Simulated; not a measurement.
# How the conductance of ZrN/CaO/ZrN changes with thickness, part 3 of 7

How fast does the current through ZrN/CaO/ZrN fall with each added layer? Both electrodes are ZrN rock salt(111); the barrier is CaO rock salt(111) (Ca and Ca faces). In the first transport cell, after relaxation, the nearest pair of electrode and barrier is Zr–Ca at 3.64 Å, at a slant, at the lower face and Zr–Ca at 3.64 Å, at a slant, at the upper one. All share a net of side 3.415 Å, which strains the lower electrode by +5.0 % and the barrier by +0.0 %, against typed lattice constants near PBE's. The first steps treat the bulk electrodes alone.

PBE DFT, plane waves, PAW files (the session's first sound run).

So far. Step 3 (Relaxation): The largest force component on a free atom ends at 0.029 eV/Å. The work functions of the outer faces are 4.48 and 4.48 eV.

The structure was built from a prototype and need not be the compound's stable phase.

**4. Transmission over a wide range of energy**

This step: PBE DFT, plane waves, PAW files; ballistic transmission by layer matching between semi-infinite leads.

System of this step: ZrN/CaO/ZrN. The cell holds 37 atoms: 16 Zr, 14 N, 4 Ca and 3 O. Its edges and angles: a = 3.415 Å, b = 3.415 Å, c = 63.727 Å, α = 90.0°, β = 90.0°, γ = 120.0°. Regions: left electrode, 15 atoms (8 Zr and 7 N); barrier, 7 atoms (4 Ca and 3 O); right electrode, 15 atoms (8 Zr and 7 N). Vacuum lies along c.

The relaxed core is set between ideal electrode layers (this cell holds 7 atomic planes between the electrodes; where that differs from the relaxed slab, whole periods were copied in or cut out without a new relaxation), which the solver continues as semi-infinite leads. A wide energy window on a coarse mesh (12×12) shows where the Fermi level lies against the barrier's bands; the projected density of states shows how far the metals' states reach in.

The input, input.yaml:

```yaml
crystal:
  lattice:
    - [3.415, 0.0, 0.0]
    - [-1.7075, 2.9574767539, 0.0]
    - [0.0, 0.0, 63.726740285]
  atoms:
    - { symbol: Zr, position: [0.33333333, 0.66666667, 0.1098439991] }
    - { symbol: "N", position: [0.66666667, 0.33333333, 0.1298850778] }
    - { symbol: Zr, position: [0.0, 0.0, 0.1499261565] }
    - { symbol: "N", position: [0.33333333, 0.66666667, 0.1699672353] }
    - { symbol: Zr, position: [0.66666667, 0.33333333, 0.190008314] }
    - { symbol: "N", position: [0.0, 0.0, 0.2100493927] }
    - { symbol: Zr, position: [0.33333333, 0.66666667, 0.2300904715] }
    - { symbol: "N", position: [0.66666667, 0.33333333, 0.2501315502] }
    - { symbol: Zr, position: [0.0, 0.0, 0.2701726289] }
    - { symbol: "N", position: [0.33333333, 0.66666667, 0.2902137076] }
    - { symbol: Zr, position: [0.66666667, 0.33333333, 0.3102547864] }
    - { symbol: "N", position: [0.0, 0.0, 0.3302958651] }
    - { symbol: Zr, position: [0.33333333, 0.66666667, 0.3503369438] }
    - { symbol: "N", position: [0.66666667, 0.33333333, 0.3703780226] }
    - { symbol: Zr, position: [0.0, 0.0, 0.385893284] }
    - { symbol: Ca, position: [0.33333333, 0.66666667, 0.4338305232] }
    - { symbol: O, position: [0.66666667, 0.33333333, 0.4559913877] }
    - { symbol: Ca, position: [0.0, 0.0, 0.4780437749] }
    - { symbol: O, position: [0.33333333, 0.66666667, 0.5000067614] }
    - { symbol: Ca, position: [0.66666667, 0.33333333, 0.5219697572] }
    - { symbol: O, position: [0.0, 0.0, 0.5440221847] }
    - { symbol: Ca, position: [0.33333333, 0.66666667, 0.5661831149] }
    - { symbol: Zr, position: [0.66666667, 0.33333333, 0.6141065839] }
    - { symbol: "N", position: [0.0, 0.0, 0.6296219774] }
    - { symbol: Zr, position: [0.33333333, 0.66666667, 0.6496630562] }
    - { symbol: "N", position: [0.66666667, 0.33333333, 0.6697041349] }
    - { symbol: Zr, position: [0.0, 0.0, 0.6897452136] }
    - { symbol: "N", position: [0.33333333, 0.66666667, 0.7097862924] }
    - { symbol: Zr, position: [0.66666667, 0.33333333, 0.7298273711] }
    - { symbol: "N", position: [0.0, 0.0, 0.7498684498] }
    - { symbol: Zr, position: [0.33333333, 0.66666667, 0.7699095285] }
    - { symbol: "N", position: [0.66666667, 0.33333333, 0.7899506073] }
    - { symbol: Zr, position: [0.0, 0.0, 0.809991686] }
    - { symbol: "N", position: [0.33333333, 0.66666667, 0.8300327647] }
    - { symbol: Zr, position: [0.66666667, 0.33333333, 0.8500738435] }
    - { symbol: "N", position: [0.0, 0.0, 0.8701149222] }
    - { symbol: Zr, position: [0.33333333, 0.66666667, 0.8901560009] }
kpoints:
  mp_grid: { grid: [12, 12, 1] }
scf:
  occupations: { method: fermi_dirac, width: 0.1 }
  max_iter: 150
hamiltonian:
  xc: pbe
output:
  transmission:
    kmesh: [12, 12]
    e_range: [-2.5, 2.5]
    de: 0.1
    leads: [[6, 8], [29, 31]]
  dos: { projected: true, e_range: [-6, 5], de: 0.05 }
  write_potential: true
  write_density: true
  volumetric_format: npy
  elf: true
```

On the command line:

```sh
$ dft run input.yaml --threads 4 --pin off --max-ram 12288MiB --backend cpu --events-out ev --progress --plain --runs-dir out
```

Numbers of over 12 decimals in the logs are rounded to 6 here.

The log of the run:

```text
Warning: the atoms were moved onto the symmetric positions of the space group found under crystal.symmetry.tolerance 1.0e-5 (fractional; no operation is sought that the atoms, as they stand in a round, miss by more than twice it, and no atom is moved by as much as it), and the run uses the moved positions. Before a round's move an operation carried an atom to 7.06e-4 Å from where it should land, the largest such dist [...]
[...]
Crystal: 37 atoms, lattice volume = 643.626 Å³
Basis set: ecut = 420 eV, 12549 PW (Γ)
Bands: 197, of which v1, the nominal top of the filled ones, is band 160 counted from 1 (159 counted from 0)
Symmetry: 12 space group operations
[...]
k-points: 19 of 144
[...]
SCF iter   1: F=—  HF=-81341.214249 eV  |F-HF|=—  |Δ(HF+E_count)|=         —  Δρ=1.16e-2  dr2=2.07e2  ethr=1.77e-3  ⟨swp⟩=14.7  Hψ=24739  notcnv=0  defer=4
[...]
SCF iter  11: F=-81340.615751 eV  HF=-81340.615751 eV  |F-HF|=1.01e-8  |Δ(HF+E_count)|=   5.75e-8  Δρ=1.10e-6  dr2=1.78e-8  ethr=3.13e-11  ⟨swp⟩=16.2  Hψ=11874  notcnv=0
SCF 1 converged in 11 iterations: F = -81340.615751 eV  dr2 = 1.78e-8
[...]
transmission: 113 of 1083 steps passed
transmission: 219 of 1083 steps passed
[...]
transmission: 1083 of 1083 steps passed
WARN: The output density's exchange-correlation potential varies sharply where the density is thin. Do not read a vacuum level from v_tot or v_xc, or from such a field of the output density. On a cell that repeats whose density bears no net charge and no dipole along the vacuum's axis use v_es (v_loc + v_h of the components); under efield.dipole_correction with no amplitude use v_es + v_field, which holds any externa [...]
SCF converged after 11 iterations
Free energy (F): -81340.615751 eV
[...]
Internal energy: -81340.044417 eV  (E = F + TS)
E sigma→0 (E₀):  -81340.330084 eV
Entropy (-TS):   -0.571334 eV (-15.441 meV/atom)
Fermi energy:    11.181514 eV
[...]
--- Band table (eV; the first three rows and the last of 19) ---
  k-point 0: bands = [... 156 lower, 10.7976, 10.7976, 10.7977, 10.7977, 11.2676, 11.2676, 11.2676, 11.2676, ... 33 higher]
  k-point 1: bands = [... 156 lower, 10.7087, 10.7087, 10.9578, 10.9584, 10.9592, 10.9592, 11.2898, 11.2900, ... 33 higher]
  k-point 2: bands = [... 156 lower, 10.7207, 10.7211, 11.1440, 11.1440, 11.2061, 11.2067, 11.3742, 11.3743, ... 33 higher]
  k-point 18: bands = [... 156 lower, 11.1218, 11.1218, 11.4930, 11.4930, 11.5829, 11.5829, 11.5842, 11.5842, ... 33 higher]
--- Transmission ---
  basis      : 85 plane waves across, 57 finite elements along
  points     : 19, standing for a mesh of 12 x 12
  energies   : 51 from -2.500000 to 2.500000 eV about the Fermi level, 0.100000 eV apart; the leads are filled to 0.000000 eV, and channels, transmission and decay are at 0.000000 eV
  crystal 0  : Zr1N1, at the sites [6, 8], period 2.5543 Å, over 17.88 Å; its Hamiltonian steps by up to 41.6 meV: too much for a lead, lay more layers or, if its atoms are ordered, name the step of that order
    offset         : up to 0.0000 Å between an atom of the period and one for which it stands
    channels       : 1.368056e0 a spin
    conductance    : none, the energies end too early or step too widely for 300 K: set another output.transmission.e_range or a lower de, or, where they end at an eighth of basis.ecutwfc, a higher one
    slowest decay  : 0.1604 /Å at (0.3333, 0.3333)
  crystal 1  : N1Zr1, at the sites [29, 31], period 2.5543 Å, over 17.88 Å; its Hamiltonian steps by up to 41.6 meV: too much for a lead, lay more layers or, if its atoms are ordered, name the step of that order
[...]
channels       : 1.368056e0 a spin
[...]
slowest decay  : 0.1604 /Å at (0.3333, 0.3333)
  junction   : crystal 0 to crystal 1, 17.09 to 46.64 Å
    transmission   : 1.119843e-3 a spin
[...]
```

Run time: 3.4 min. Hardware: 4 threads of Intel Xeon Platinum 8259CL at 2.50GHz (Skylake/Cascade Lake), shared host; peak memory 4.5 GiB; 13 min of CPU time.

This step gave:

| Quantity | Value |
| --- | --- |
| free energy | -81340.6158 eV |
| Fermi energy | 11.18 eV |
| level to which the leads are filled | 0 eV from the Fermi level |
| transmission at the Fermi level (a spin, zone mean) | 0.001120 |
| channels of the lower lead | 1.368 |
| channels of the upper lead | 1.368 |
| potential step in the lower lead | 41.6 meV |
| potential step in the upper lead | 41.6 meV |

One spin. Table of transmission, zone mean by energy, zero at the Fermi level:

| energy (eV) | transmission, zone mean |
| --- | --- |
| -2.50 | 3.8e-5 |
| -2.30 | 9.4e-5 |
| -2.00 | 2.6e-6 |
| -1.80 | 1.3e-5 |
| -1.50 | 7.7e-4 |
| -1.30 | 3.8e-4 |
| -1.10 | 4.0e-4 |
| -0.80 | 5.5e-4 |
| -0.60 | 7.5e-4 |
| -0.40 | 2.1e-4 |
| -0.10 | 1.4e-4 |
| 0.00 | 0.00112 |
| 0.10 | 0.0936 |
| 0.40 | 0.00138 |
| 0.60 | 0.0115 |
| 0.80 | 0.0369 |
| 1.10 | 0.346 |
| 1.30 | 0.229 |
| 1.50 | 0.268 |
| 1.80 | 0.361 |
| 2.00 | 0.548 |
| 2.20 | 0.764 |
| 2.30 | 0.745 |
| 2.50 | 0.644 |

One spin. The open channels, zone mean, lower lead = upper lead by energy, zero at the Fermi level:

| energy (eV) | open channels, zone mean, lower lead = upper lead |
| --- | --- |
| -2.50 | 0.153 |
| -2.30 | 0.278 |
| -2.00 | 0.312 |
| -1.80 | 0.396 |
| -1.50 | 0.521 |
| -1.30 | 0.729 |
| -1.10 | 0.729 |
| -0.80 | 1.02 |
| -0.60 | 1.12 |
| -0.40 | 1.24 |
| -0.10 | 1.33 |
| 0.00 | 1.37 |
| 0.10 | 1.45 |
| 0.40 | 1.58 |
| 0.60 | 1.75 |
| 0.80 | 1.75 |
| 1.10 | 1.79 |
| 1.30 | 1.83 |
| 1.50 | 1.88 |
| 1.80 | 2.14 |
| 2.00 | 2.43 |
| 2.30 | 3.10 |
| 2.50 | 3.18 |

Transmission over k1 and k2. At 0.0000 eV from the Fermi level; zeros and values more than six decades under the largest are shown at that floor.

log10 of the mean of each cell; the least values stand at a floor. Values, 12 rows by 12 columns:
```
-2.7 -2.9 -2.8 -4.5 -4.5 -2.8 -2.9 -2.7 -4.3 -3.7 -3.7 -4.3
-2.3 -2.8 -3.5 -4.0 -5.5 -4.0 -3.5 -2.8 -2.3 -3.7 -7.8 -3.7
-4.5 -4.5 -4.0 -4.2 -6.0 -6.0 -4.2 -4.0 -4.5 -4.5 -3.7 -3.7
-2.3 -4.5 -5.5 -6.0 -4.7 -5.8 -4.7 -6.0 -5.5 -4.5 -2.3 -4.3
-2.7 -2.8 -4.0 -6.0 -5.8 -4.7 -4.7 -5.8 -6.0 -4.0 -2.8 -2.7
-1.8 -2.9 -3.5 -4.2 -4.7 -4.7 -7.8 -4.7 -4.7 -4.2 -3.5 -2.9
-2.7 -2.7 -2.8 -4.0 -6.0 -5.8 -4.7 -4.7 -5.8 -6.0 -4.0 -2.8
-2.3 -4.3 -2.3 -4.5 -5.5 -6.0 -4.7 -5.8 -4.7 -6.0 -5.5 -4.5
-4.5 -3.7 -3.7 -4.5 -4.5 -4.0 -4.2 -6.0 -6.0 -4.2 -4.0 -4.5
-2.3 -3.7 -7.8 -3.7 -2.3 -2.8 -3.5 -4.0 -5.5 -4.0 -3.5 -2.8
-2.7 -4.3 -3.7 -3.7 -4.3 -2.7 -2.9 -2.8 -4.5 -4.5 -2.8 -2.9
-1.8 -2.7 -2.3 -4.5 -2.3 -2.7 -1.8 -2.7 -2.3 -4.5 -2.3 -2.7
```
Columns: k1 (b1) from -0.5 to 0.417; rows upwards: k2 (b2) from -0.5 to 0.417.

Open channels of the lower lead over k1 and k2. At 0.0000 eV from the Fermi level.

Values, 12 rows by 12 columns:
```
1.00 1.00 1.00 2.00 2.00 1.00 1.00 1.00 1.00 1.00 1.00 1.00
1.00 1.00 1.00 1.00 2.00 1.00 1.00 1.00 1.00 1.00 0.00 1.00
2.00 2.00 1.00 1.00 2.00 2.00 1.00 1.00 2.00 2.00 1.00 1.00
1.00 2.00 2.00 2.00 2.00 2.00 2.00 2.00 2.00 2.00 1.00 1.00
1.00 1.00 1.00 2.00 2.00 2.00 2.00 2.00 2.00 1.00 1.00 1.00
1.00 1.00 1.00 1.00 2.00 2.00 2.00 2.00 2.00 1.00 1.00 1.00
1.00 1.00 1.00 1.00 2.00 2.00 2.00 2.00 2.00 2.00 1.00 1.00
1.00 1.00 1.00 2.00 2.00 2.00 2.00 2.00 2.00 2.00 2.00 2.00
2.00 1.00 1.00 2.00 2.00 1.00 1.00 2.00 2.00 1.00 1.00 2.00
1.00 1.00 0.00 1.00 1.00 1.00 1.00 1.00 2.00 1.00 1.00 1.00
1.00 1.00 1.00 1.00 1.00 1.00 1.00 1.00 2.00 2.00 1.00 1.00
1.00 1.00 1.00 2.00 1.00 1.00 1.00 1.00 1.00 2.00 1.00 1.00
```
Columns: k1 (b1) from -0.5 to 0.417; rows upwards: k2 (b2) from -0.5 to 0.417.

Projected DOS an atom over height of the atomic layer and energy from the Fermi level. Layers: Zr N Zr N Zr N Zr N Zr N Zr N Zr N Zr Ca O Ca O Ca O Ca Zr N Zr N Zr N Zr N Zr N Zr N Zr N Zr; projections on atoms miss part of the total, and the computed bands can run out at the top of the range; a column is the mean of 3 neighbouring layers, the last of those left over.

Values in states/eV, 22 rows by 13 columns, each cell a mean:
```
0.89 0.46 0.76 0.49 0.71 0.05 0.03 0.44 0.73 0.47 0.75 0.47 1.46
0.93 0.43 0.65 0.47 0.55 0.03 0.02 0.33 0.65 0.39 0.70 0.39 1.76
0.73 0.39 0.53 0.43 0.57 0.07 0.03 0.42 0.56 0.34 0.59 0.35 1.32
0.70 0.38 0.50 0.40 0.46 0.02 0.01 0.35 0.47 0.30 0.58 0.33 1.26
0.55 0.31 0.44 0.24 0.42 0.02 0.00 0.31 0.32 0.31 0.45 0.24 1.06
0.97 0.31 0.44 0.27 0.87 0.06 0.01 0.71 0.44 0.29 0.44 0.24 2.34
0.79 0.24 0.39 0.25 0.72 0.07 0.01 0.59 0.41 0.27 0.35 0.22 1.85
0.72 0.18 0.34 0.17 0.62 0.11 0.01 0.54 0.31 0.20 0.30 0.27 1.48
0.44 0.17 0.24 0.18 0.56 0.09 0.02 0.44 0.33 0.17 0.24 0.24 0.74
0.22 0.13 0.13 0.13 0.35 0.05 0.01 0.26 0.23 0.10 0.17 0.13 0.31
0.17 0.12 0.13 0.15 0.37 0.13 0.04 0.35 0.23 0.12 0.15 0.12 0.21
0.06 0.06 0.09 0.06 0.08 0.01 0.00 0.05 0.09 0.07 0.08 0.05 0.07
0.05 0.05 0.08 0.06 0.04 0.00 0.00 0.02 0.07 0.06 0.07 0.04 0.05
0.03 0.10 0.09 0.10 0.03 0.00 0.00 0.02 0.06 0.13 0.08 0.06 0.03
0.15 0.39 0.30 0.40 0.13 0.00 0.00 0.08 0.25 0.46 0.28 0.26 0.13
0.33 0.71 0.45 0.78 0.27 0.07 0.22 0.19 0.55 0.66 0.48 0.59 0.24
0.72 1.01 0.70 1.14 0.60 0.75 1.92 0.46 0.98 0.84 0.71 1.05 0.46
1.33 1.54 1.40 1.87 1.24 1.90 3.76 0.95 1.64 1.64 1.22 1.74 0.65
1.22 1.70 1.34 1.45 0.79 1.31 1.89 0.72 0.81 1.77 1.45 1.66 0.51
1.15 1.12 0.87 0.95 1.34 0.72 1.07 1.09 0.82 1.08 0.89 1.43 0.51
0.46 0.70 0.59 0.68 0.81 0.50 1.00 0.63 0.59 0.72 0.61 0.64 0.22
0.50 0.66 0.56 0.60 0.60 0.12 0.24 0.44 0.52 0.65 0.57 0.67 0.24
```
Columns: height of the atomic layer (Å) from 8.28 to 56.7 (not evenly spaced); rows upwards: energy from the Fermi level (eV) from -6 to 1.95.

ELF in the ca plane at fractional y = 0.667, with atoms of Zr and N and Ca and O within 0.2 Å of it. It is the smooth field of the valence electrons, not physical close to the nuclei.

Ten even steps from '0' (0.00) to '9' (0.80), each cell a mean:
```
00000000000134665422246521321221232257521247
00000000000135676532357622331111242257631257
00000000000124443221135521211342121256311125
00000000000011211367522321126896311232257622
00000000000000001799971221269999731221699972
00000000000000003972692122389439942212882694
00000000000000002985882122379669842212795893
00000000000001101599841221148999511221389951
00000000000122321233223421113664111244223223
```
Columns run along c (16.0 Å, from fractional 0.00 to 0.25 of the cell), rows up along a (3.4 Å). Atoms in or near the plane, at fractional coordinates: Zr at (0.11, 0.33), N at (0.17, 0.33), Zr at (0.23, 0.33).

Valence density in the ca plane at fractional y = 0.667, with atoms of Zr and N and Ca and O within 0.2 Å of it. It is the smooth field of the valence electrons, not physical close to the nuclei.

Ten steps, logarithmic in the rise over the least value, from '0' (0.0 e/Å³) to '9' (7.0 e/Å³), each cell a mean:
```
22233433333222344443211110011233223211111232
22234443433222344443211100001233233311011333
23233333333223333333211111111222222212211222
45432222234565332222111124553211111134443111
67753211246887532221111147886310000247874200
78863211247888632211111258997410001369996310
78763211247888632211111158997410001258985210
56543212235776422221111135775211001235653210
33333322333443333332111112332222111123332111
```
Columns run along c (16.0 Å, from fractional 0.28 to 0.54 of the cell), rows up along a (3.4 Å). Atoms in or near the plane, at fractional coordinates: N at (0.29, 0.33), Zr at (0.35, 0.33), Ca at (0.43, 0.33), O at (0.50, 0.33).

Electrostatic potential energy in the ca plane at fractional y = 0.667, with atoms of Zr and N and Ca and O within 0.2 Å of it. With pseudopotentials it is smooth inside the atoms' cores, unlike the true potential.

Values in eV, 5 rows by 16 columns, each cell a mean:
```
  8   1   4  11  10   9   0   7  13  10  11  10   3   8   8   3
  9   5   7   9   2   8   4   9  12   5   8  11   6  10  10   6
-18   6  11  -5 -41  -1  11  13   9 -28 -10  11  11  -3  -3  11
-36   4  11 -11 -49  -5  12  13   7 -39 -17  10  11 -13 -13  11
  6   7   9   5 -12   6   8  11  11  -4   3  11   8   9   9   8
```
Columns run along c (16.0 Å, from fractional 0.28 to 0.54 of the cell; values clipped at the 3rd and 97th percentile), rows up along a (3.4 Å). Atoms in or near the plane, at fractional coordinates: N at (0.29, 0.33), Zr at (0.35, 0.33), Ca at (0.43, 0.33), O at (0.50, 0.33).

At the Fermi level the transmission is 0.0011, as a zone mean for one spin on this coarse mesh. At the Fermi level the layers of this cell's barrier hold from 5.1e-4 to 0.12 states an eV and atom. In the worse lead the potential repeats within 42 meV, which the program flags as too much for a lead, so G carries that doubt.

(Continued in part 4 of 7.)

[Logs are printed without paths, hosts, clocks, repeated set-up lines and the standing remarks that a program may print on its own settings, such as how far it seeks lower states.]

[Hosts, paths, dates, database ids (printed as entryN), source tags and the programs' standing remarks are cut or masked in the printed files.]
